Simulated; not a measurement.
Computed results, one entry a study.

### SnBiS4: relaxing a made-up structure

The structure is monoclinic, space group Pm (No. 6). Conventional cell: a = 6.613 Å, b = 3.682 Å, c = 7.108 Å, α = 90.00°, β = 110.12°, γ = 90.00°. Nearest to Bi lie 5 S at 2.68 to 3.16 Å. Nearest to Sn lie 5 S at 2.46 to 2.61 Å. Nearest to S lie 2 Sn at 2.55 Å and 1 Bi at 3.16 Å. Nearest to S lie 2 Bi at 2.68 Å. S has 2 Sn at 2.61 Å nearest. Nearest to S lie 1 Sn at 2.46 Å and 2 Bi at 2.82 Å. Farther neighbours and most contacts between anions are not listed.

```
Bi Sn S
1.0
     7.10661    0.00000    0.13138
     0.00000    3.68246    0.00000
    -2.38895    0.00000    6.16692
Bi Sn S
1 1 4
Cartesian
  3.4254 1.8412 3.6126
  -0.2766 0.0000 2.5734
  -0.6269 1.8412 4.3036
  2.6313 0.0000 5.3943
  5.7532 1.8412 1.1943
  2.0967 0.0000 1.9414
```

* method: DFT, PBE, plane-wave PAW, files of the set soft_1, scalar-relativistic, no spin, cell and ions relaxed at zero pressure; PAW set soft_1
* program: unnamed code
* settings: cutoff 420 eV, 5×8×4 k-mesh, Fermi-Dirac occupations, smearing width 0.05 eV, PAW set soft 1
* cost: 1 run, 2.2 min in all on 4 threads of INTEL XEON PLATINUM 8581C at 2.10GHz (Emerald Rapids), shared host (the runs of this entry)
* notes: This run has no spin polarisation although its electron count is odd. Spin-orbit coupling is left out, which can matter for elements this heavy.
* space group, relaxed: Pm
* conventional cell: a = 6.613, b = 3.682, c = 7.108 Å; α = 90.0°, β = 110.1°, γ = 90.0°
* volume per atom: 27.09 Å³ (guess 22.21)

SnBiS4 relaxes to Pm with a = 6.613, b = 3.682 and c = 7.108 Å. The guessed volume was 18 % too small.

## TlCr2O4: relaxing a made-up structure

The structure is monoclinic, space group P2/m (No. 10). The conventional cell has a = 4.938 Å, b = 3.003 Å, c = 6.786 Å, α = 90.00°, β = 102.45°, γ = 90.00°. Nearest to Tl lie 6 O at 2.76 to 2.91 Å and 2 Tl at 3.00 Å. Nearest to Cr lie 6 O at 1.96 to 1.98 Å. Cr has 6 O at 1.95 to 1.97 Å nearest. Nearest to O lie 3 Cr at 1.95 to 1.98 Å. Nearest to O lie 3 Cr at 1.96 to 1.97 Å and 1 Tl at 2.76 Å. Farther neighbours and most contacts between anions are not listed. That group holds within 0.01 Å; judged at 0.001 Å it is P-1 (No. 2).

```xyz
7
Lattice="3.0033 -0.0170 -0.0082 0.0276 4.9351 -0.1632 0.0325 1.6807 6.5744" Properties=species:S:1:pos:R:3 pbc="T T T"
Tl    1.5154    2.4590   -0.0857
Cr    1.5179    0.8319    3.2831
Cr    0.0300    3.3079    3.2056
O     3.0211    1.5927    2.2433
O     1.5332    4.0528    2.1724
O     1.5302    2.5459    4.2305
O     0.0423    5.0061    4.1597
```

| Item | Value |
| --- | --- |
| method | DFT, PBE, plane-wave PAW, files of the set soft_1, scalar-relativistic, ferromagnetic start, cell and ions relaxed at zero pressure; PAW set soft_1 |
| program | unnamed code |
| settings | cutoff 420 eV, 8×5×5 k-mesh, Fermi-Dirac occupations, smearing width 0.05 eV, collinear spin, PAW set soft 1, starting moments 0 3 3 0 0 0 0 μB |
| cost | 1 run, 2.6 min in all on 4 threads of INTEL XEON PLATINUM 8581C at 2.10GHz (Emerald Rapids), shared host (the runs of this entry) |
| notes | The run is spin-polarised, with a total moment of 0.15 μB a cell (absolute 4.98). The program’s warnings: seeded moment not kept. Spin-orbit coupling is left out, which can matter for elements this heavy. |
| space group, relaxed | P2/m |
| conventional cell | a = 4.938, b = 3.003, c = 6.786 Å; α = 90.0°, β = 102.4°, γ = 90.0° |
| volume per atom | 14.04 Å³ (guess 13.08) |
| total moment | 0.15 μB in the cell of 7 atoms |

TlCr2O4 relaxes to P2/m with a = 4.938, b = 3.003 and c = 6.786 Å. The guessed volume was 7 % too small.

[Logs are printed without paths, hosts, clocks, repeated set-up lines and the standing remarks that a program may print on its own settings, such as how far it seeks lower states.]

[Hosts, paths, dates, database ids (printed as entryN), source tags and the programs' standing remarks are cut or masked in the printed files.]
